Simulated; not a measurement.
Computed results, one entry a study.

```
! title: Simulated STM of Ag(531)
! method: plane-wave DFT, PBE, built-in PAW; Tersoff-Hamann images (and 1 further level or step)
! program: unnamed code
! settings of one run: cutoff 420 eV, 12×12×1 k-mesh, Fermi-Dirac occupations, smearing width 0.05 eV, surface Ag(531), biases (-0.3, -1, -2, 0.3, 1, 2) V, heights (3, 5) Å, PAW set soft 2
! cost: 4 runs, 6.8 min in all on 4 threads of Intel Xeon Platinum 8559C (Emerald Rapids), shared host (the runs of this entry)
! notes: The program’s warnings: xc potential rough in thin density. The in-plane cell was held at the value typed in, not relaxed. Spin-orbit coupling is left out, which matters for the bands of elements this heavy.
! work function: 3.98 eV
! filled states, sample bias -0.3 V, setpoint the mean density at 3 Å: corrugation 0.60 Å, highest over Ag
! filled states, sample bias -0.3 V, setpoint the mean density at 5 Å: corrugation 0.34 Å, highest over Ag
! filled states, sample bias -1 V, setpoint the mean density at 3 Å: corrugation 0.49 Å, highest over Ag
! filled states, sample bias -1 V, setpoint the mean density at 5 Å: corrugation 0.23 Å, highest over Ag
! filled states, sample bias -2 V, setpoint the mean density at 3 Å: corrugation 0.60 Å, highest over Ag
! filled states, sample bias -2 V, setpoint the mean density at 5 Å: corrugation 0.27 Å, highest over Ag
! empty states, sample bias +0.3 V, setpoint the mean density at 3 Å: corrugation 0.69 Å, highest over Ag
! empty states, sample bias +0.3 V, setpoint the mean density at 5 Å: corrugation 0.24 Å, highest over Ag
! empty states, sample bias +1 V, setpoint the mean density at 3 Å: corrugation 0.86 Å, highest over Ag
! empty states, sample bias +1 V, setpoint the mean density at 5 Å: corrugation 0.36 Å, highest over Ag
! empty states, sample bias +2 V, setpoint the mean density at 3 Å: corrugation 0.81 Å, highest over Ag
! empty states, sample bias +2 V, setpoint the mean density at 5 Å: corrugation 0.37 Å, highest over Ag
CELL_PARAMETERS angstrom
5.00921 0.00000 0.00000
-0.83487 4.93914 0.00000
0.00000 0.00000 23.91336
ATOMIC_POSITIONS crystal
Ag 0.77143 0.62857 0.35545
Ag 0.02857 0.17143 0.38436
Ag 0.28571 0.71429 0.41327
Ag 0.54232 0.25386 0.44076
Ag 0.80180 0.79564 0.47153
Ag 0.06340 0.33548 0.50190
Ag 0.32525 0.87728 0.53082
Ag 0.58727 0.42348 0.56169
Ag 0.84076 0.95957 0.59200
Ag 0.09861 0.50225 0.61956
Ag 0.35583 0.04515 0.64386
```

[Logs are printed without paths, hosts, clocks, repeated set-up lines and the standing remarks that a program may print on its own settings, such as how far it seeks lower states.]

[Hosts, paths, dates, database ids (printed as entryN), source tags and the programs' standing remarks are cut or masked in the printed files.]
